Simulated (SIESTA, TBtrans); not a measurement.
# Transport through 13 atomic layers of GaSb(001), Sb-terminated, between Mo(100) leads (relaxed at zero bias, lead layers held), part 3 of 3

Aim: how much does the transmission of 13 atomic layers of GaSb(001), Sb-terminated, between Mo(100) leads (relaxed at zero bias, lead layers held) hang on the level of theory, and what does each level cost? The current runs along the third cell vector; the first and last atoms are layers of the leads.

SIESTA 5.4.2 and TBtrans 5.4.2; PBE, numerical atomic orbitals (DZP), PseudoDojo norm-conserving files converted to PSML; other levels are named step by step (the session's first sound run).

So far, transmission at the Fermi level: step 5 (T(E) at 0 V, case PBE, DZP, periodic) 0.108. Also open channels of the lead: step 5 3.32.

## (6) The junction at zero bias, case basis SZP

This step: PBE, numerical atomic orbitals (SZP), PseudoDojo norm-conserving files converted to PSML; periodic run of the junction (SIESTA 5.4.2).

Changed here: basis SZP. A smaller basis is cheaper as a rule and a larger one more complete; the conductance shows what that is worth. The electrode was run again at this level first.

The input, DEV.fdf:

```
SystemLabel DEV
NumberOfAtoms 39
NumberOfSpecies 3
%block ChemicalSpeciesLabel
  1 42 Mo
  2 51 Sb
  3 31 Ga
%endblock ChemicalSpeciesLabel
LatticeConstant 1.0 Ang
%block LatticeVectors
  4.468915 0.000000 0.000000
  0.000000 4.468915 0.000000
  0.000000 0.000000 41.383510
%endblock LatticeVectors
AtomicCoordinatesFormat Ang
%block AtomicCoordinatesAndAtomicSpecies
  0.000000 0.000000 0.790000 1
  2.234457 2.234457 0.790000 1
  2.234457 0.000000 2.370000 1
  0.000000 2.234457 2.370000 1
  0.000000 0.000000 3.950000 1
  2.234457 2.234457 3.950000 1
  2.234457 0.000000 5.530000 1
  0.000000 2.234457 5.530000 1
  0.000001 0.000002 7.105326 1
  2.234458 2.234458 7.146135 1
  2.234457 -0.000000 8.613351 1
  0.000005 2.234471 8.596601 1
  -0.000000 0.000002 10.374981 2
  2.234457 0.000000 12.202946 3
  2.234458 2.234457 13.748535 2
  0.000000 2.234457 15.323977 3
  -0.000000 -0.000000 16.850752 2
  2.234457 -0.000000 18.379617 3
  2.234457 2.234458 19.902026 2
  -0.000000 2.234458 21.424555 3
  -0.000000 -0.000000 22.953178 2
  2.234457 -0.000000 24.479874 3
  2.234457 2.234457 26.055356 2
  -0.000000 2.234457 27.601813 3
  -0.000000 -0.000000 29.435432 2
  2.234457 -0.000001 31.216494 1
  -0.000001 2.234457 31.201937 1
  -0.000001 -0.000001 32.704459 1
  2.234457 2.234457 32.665627 1
  2.234457 -0.000001 34.304116 1
  -0.000001 2.234457 34.310589 1
  0.000000 0.000000 35.853510 1
  2.234457 2.234457 35.853510 1
  2.234457 0.000000 37.433510 1
  0.000000 2.234457 37.433510 1
  0.000000 0.000000 39.013510 1
  2.234457 2.234457 39.013510 1
  2.234457 0.000000 40.593510 1
  0.000000 2.234457 40.593510 1
%endblock AtomicCoordinatesAndAtomicSpecies
XC.Functional GGA
XC.Authors PBE
PAO.BasisSize SZP
PAO.EnergyShift 0.01 Ry
PAO.SplitNorm 0.15
Mesh.Cutoff 300 Ry
ElectronicTemperature 300 K
Spin non-polarized
MaxSCFIterations 200
SCF.MustConverge true
SCF.DM.Tolerance 0.0001
SCF.H.Tolerance 0.001 eV
SCF.Mixer.Method Pulay
SCF.Mixer.Weight 0.05
SCF.Mixer.History 10
WriteMullikenPop 1
%block kgrid.MonkhorstPack
  6 0 0 0.0
  0 6 0 0.0
  0 0 2 0.0
%endblock kgrid.MonkhorstPack
%block TS.Elecs
  Left
  Right
%endblock TS.Elecs
%block TS.Elec.Left
  HS ELEC.TSHS
  DM-init bulk
  chemical-potential Left
  semi-inf-direction -A3
  electrode-position 1
  bulk true
  Eta 0.0001 eV
  Out-of-core true
  tbt.Out-of-core false
%endblock TS.Elec.Left
%block TS.Elec.Right
  HS ELEC.TSHS
  DM-init bulk
  chemical-potential Right
  semi-inf-direction +A3
  electrode-position end -1
  bulk true
  Eta 0.0001 eV
  Out-of-core true
  tbt.Out-of-core false
%endblock TS.Elec.Right
%block TS.ChemPots
  Left
  Right
%endblock TS.ChemPots
%block TS.ChemPot.Left
  mu V/2
  contour.eq
    begin
      C-Left
      T-Left
    end
%endblock TS.ChemPot.Left
%block TS.Contour.C-Left
  part circle
  from -80.0 eV + V/2 to -10 kT + V/2
  points 40
  method g-legendre
%endblock TS.Contour.C-Left
%block TS.Contour.T-Left
  part tail
  from prev to inf
  points 10
  method g-fermi
%endblock TS.Contour.T-Left
%block TS.ChemPot.Right
  mu -V/2
  contour.eq
    begin
      C-Right
      T-Right
    end
%endblock TS.ChemPot.Right
%block TS.Contour.C-Right
  part circle
  from -80.0 eV - V/2 to -10 kT - V/2
  points 40
  method g-legendre
%endblock TS.Contour.C-Right
%block TS.Contour.T-Right
  part tail
  from prev to inf
  points 10
  method g-fermi
%endblock TS.Contour.T-Right
TS.Elecs.Neglect.Principal true
TS.Contours.Eq.Pole 2.5 eV
%block TS.Contours.nEq
  neq
%endblock TS.Contours.nEq
%block TS.Contour.nEq.neq
  part line
  from -|V|/2 - 5 kT to |V|/2 + 5 kT
  delta 0.02 eV
  method mid-rule
%endblock TS.Contour.nEq.neq
Diag.ParallelOverK true
SaveElectrostaticPotential true
DM.UseSaveDM true
SolutionMethod diagon
TS.HS.Save true
```

Launch:

```bash
> OMP_NUM_THREADS=1 mpirun -n 4 siesta DEV.fdf > szp.scf0.out
```

What it wrote:

```text
[...]
initatomlists: Number of atoms, orbitals, and projectors:     39   520   702
siesta: k-grid: Number of k-points = 46
Attempting to read DM from file... Failed...
InitMesh: MESH = 48 x 48 x 432 = 995328
[...]
iscf     Eharris(eV)        E_KS(eV)     FreeEng(eV)     dDmax    Ef(eV) dHmax(eV)
[...]
scf:   25   -79488.392364   -79488.392352   -79488.432319  0.000101 -3.575398  0.003716
   scf:   26   -79488.392352   -79488.392352   -79488.432320  0.000050 -3.575441  0.003753
   scf:   27   -79488.392381   -79488.392367   -79488.432323  0.000164 -3.575386  0.000832
   scf:   28   -79488.392370   -79488.392369   -79488.432324  0.000008 -3.575379  0.000751
[...]
SCF Convergence by DM+H criterion
max |DM_out - DM_in|         :     0.0000079260
max |H_out - H_in|      (eV) :     0.0007506089
SCF cycle converged after 28 iterations
siesta:         Total =  -79488.392369
siesta:         Fermi =      -3.575379
Job completed
```

It took 7.3 min on 4 MPI ranks of Intel Xeon Platinum 8259CL at 2.50GHz (Skylake/Cascade Lake), shared host; peak memory 1.6 GiB.

Numbers from this step:

| Property | Result |
| --- | --- |
| free energy | -79488.4323 eV |
| Fermi energy | -3.575 eV |
| orbitals | 520 |
| lead step | 0.06824 eV |

Counted from each run's Fermi level, the end layer's on-site energies lie 0.068 eV from those of the bulk electrode, a step that scatters a little. The largest force on an atom between the electrode layers is 0.51 eV/Å.

## (7) Transmission at zero bias, case basis SZP

This step: PBE, numerical atomic orbitals (SZP), PseudoDojo norm-conserving files converted to PSML; Hamiltonian of the periodic cell between leads' self-energies (TBtrans 5.4.2).

The input, TBT.fdf:

```
TS.Voltage 0 eV
TBT.HS DEV.TSHS
%block TBT.k
  12 0 0 0.0
  0 12 0 0.0
  0 0 1 0.0
%endblock TBT.k
%block TBT.Contour.line
  from -1.02 eV to 1.02 eV
  delta 0.04 eV
  method mid-rule
%endblock TBT.Contour.line
TBT.T.Bulk true
TBT.DOS.Gf true
TBT.T.Eig 0
TBT.Elecs.Eta 0.0001 eV
%include DEV.fdf
```

Launch:

```bash
> OMP_NUM_THREADS=1 mpirun -n 4 tbtrans TBT.fdf > szp.tbt0.out
```

What it wrote:

```text
[set-up: chosen lines alone; mixer, timer, moment and ruler lines and repeats of a warning are left out throughout]
                           *  WELCOME TO TBtrans  *
reinit: Reading from file TBT.fdf
reinit: System Label: DEV
tbt: Number of transport k-points = 74
tbt: Electronic temperature (reference)             =  300.0000 K
tbt: No applied bias
tbt:           >> Electrodes <<
tbt: >> Left
tbt:   Chemical shift                               =    0.000000 eV
tbt:   Electronic temperature                       =  300.000000 K
[...]
Overlap          :  S(98,5207)|@R=2 = -0.528E-11
 Right principal cell is extending out with 128 elements:
    Atom 1 connects with atom 8
    Orbital 7 connects with orbital 98
    Hamiltonian value: |H(7,7898)|@R=-2 =  0.431E-06 eV
    Overlap          :  S(7,7898)|@R=-2 = -0.528E-11
Region (23): [A]-device
  [ 9 -- 31 ]
  [ 1 -- 8 ]
  [ 9 -- 14 ]
  [ 32 -- 39 ]
  [ 25 -- 31 ]
Region (4): [TRI] device region
tbt: [memory] sum of electrode and sparse: 12.441 MB
tbt: Estimated file size of DEV.TBT.nc: 7.538 MB
[...]
Currents (ensure entire Fermi function window):
Left -> Right, V [V] / I [A]:  0.00000     V /  0.00000     A
Left -> Right, V [V] / P [W]:  0.00000     V /  0.00000     W
```

Elapsed: 3.6 min, on 4 MPI ranks; peak memory 0.24 GiB.

This step gave:

| Item | Value |
| --- | --- |
| transmission at the Fermi level | 0.1104 |
| conductance | 0.1005 G₀ |
| conductance per area | 3.90e13 S/m² |

One spin. Table of transmission by energy, zero at the Fermi level:

```tsv
energy (eV)	transmission
-1.000	0.147
-0.960	0.128
-0.880	0.0834
-0.840	0.0859
-0.800	0.0968
-0.720	0.0538
-0.680	0.0554
-0.640	0.100
-0.560	0.0498
-0.520	0.0746
-0.440	0.0755
-0.400	0.0774
-0.360	0.0612
-0.280	0.0820
-0.240	0.0965
-0.200	0.0937
-0.120	0.0947
-0.080	0.111
-0.040	0.112
0.000	0.110
0.040	0.0879
0.080	0.0655
0.120	0.0561
0.200	0.0569
0.240	0.0830
0.280	0.0703
0.360	0.0792
0.400	0.0872
0.440	0.0949
0.520	0.101
0.560	0.103
0.640	0.122
0.680	0.129
0.720	0.147
0.800	0.165
0.840	0.185
0.880	0.224
0.920	0.258
0.960	0.220
1.000	0.233
```

The conductance is 0.101 G0, 0.79 % under that of the case PBE, DZP, periodic. Per area that is a resistance of 0.0256 Ω µm².

## (8) Levels compared

This step: transmission of one junction over levels of basis, functional and code, with cost (SIESTA post-processed).

The levels are set side by side. They share one geometry, unless a row names other leads, so they differ by the settings that each row names.

Times from shared hosts. Ladder, by row:

```tsv
level	program	T at E_F, sum over listed spins	conductance (G0)	r.m.s. of T(E) from the first row	core-minutes, all zero-bias steps
PBE, DZP, periodic	TBtrans	0.1076	0.1013	0	113
basis SZP	TBtrans	0.1104	0.1005	0.01141	46.48
```

1e-10 stands for smaller values and for energies where a level's lead has no channel. Transmission against energy, zero at the Fermi level:

```tsv
energy (eV)	PBE, DZP, periodic	basis SZP
-1.000	0.154	0.147
-0.920	0.106	0.0912
-0.800	0.0848	0.0968
-0.720	0.0766	0.0538
-0.600	0.103	0.0807
-0.520	0.0681	0.0746
-0.440	0.0833	0.0755
-0.320	0.0798	0.0925
-0.240	0.0820	0.0965
-0.160	0.0907	0.0826
-0.080	0.113	0.111
-0.040	0.112	0.112
0.000	0.108	0.110
0.040	0.0918	0.0879
0.160	0.0586	0.0450
0.240	0.0856	0.0830
0.320	0.0847	0.0877
0.440	0.0974	0.0949
0.520	0.109	0.101
0.600	0.115	0.109
0.720	0.149	0.147
0.800	0.173	0.165
0.880	0.244	0.224
0.920	0.243	0.258
1.000	0.247	0.233
```

## (9) Results

| Item | Value |
| --- | --- |
| conductance, PBE, DZP, periodic | 0.101 G₀ |
| conductance, basis SZP | 0.101 G₀ |
| largest force component left on a free atom in the relaxation shown, at its settings | 0.0879 eV/Å |

The conductance is 0.101 G0 by PBE, DZP, periodic and spans 0.101 (basis SZP) to 0.101 G0 (PBE, DZP, periodic) over the 2 levels of the ladder counted here; side tests aren't counted. So the choice hardly matters here. In the case PBE, DZP, periodic the junction passes 3.0 % of what the lead's channels allow. Among rungs that give a conductance the cost spans 46 to 113 core-minutes on shared hosts, where costs within about 30 % count as alike and the number of cycles enters too; among the ladder's rungs the cheapest within 10 % of the conductance by PBE, DZP, periodic is basis SZP, a match at the Fermi level that need not hold over the whole curve. In the case basis SZP T(E) doesn't run one way near the Fermi level; it lies from 0.065 to 0.11 within 0.08 eV. The transverse mesh and the energy step were not refined, so the conductance is not shown to be converged. The barrier is strained to the lead's lattice, with one termination and registry; semilocal functionals give it too small a gap. Of the session's 8 records, 1 is not shown: repeated electrode runs and relaxations, cycles of the same form as earlier ones, some side tests of settings, or summaries that rest on unsound runs.

[Logs are printed without paths, hosts, clocks, repeated set-up lines and the standing remarks that a program may print on its own settings, such as how far it seeks lower states.]

[Hosts, paths, dates, database ids (printed as entryN), source tags and the programs' standing remarks are cut or masked in the printed files.]

[The hand estimate by Mott's formula is printed only where it lies within 25 % of the full integral.]
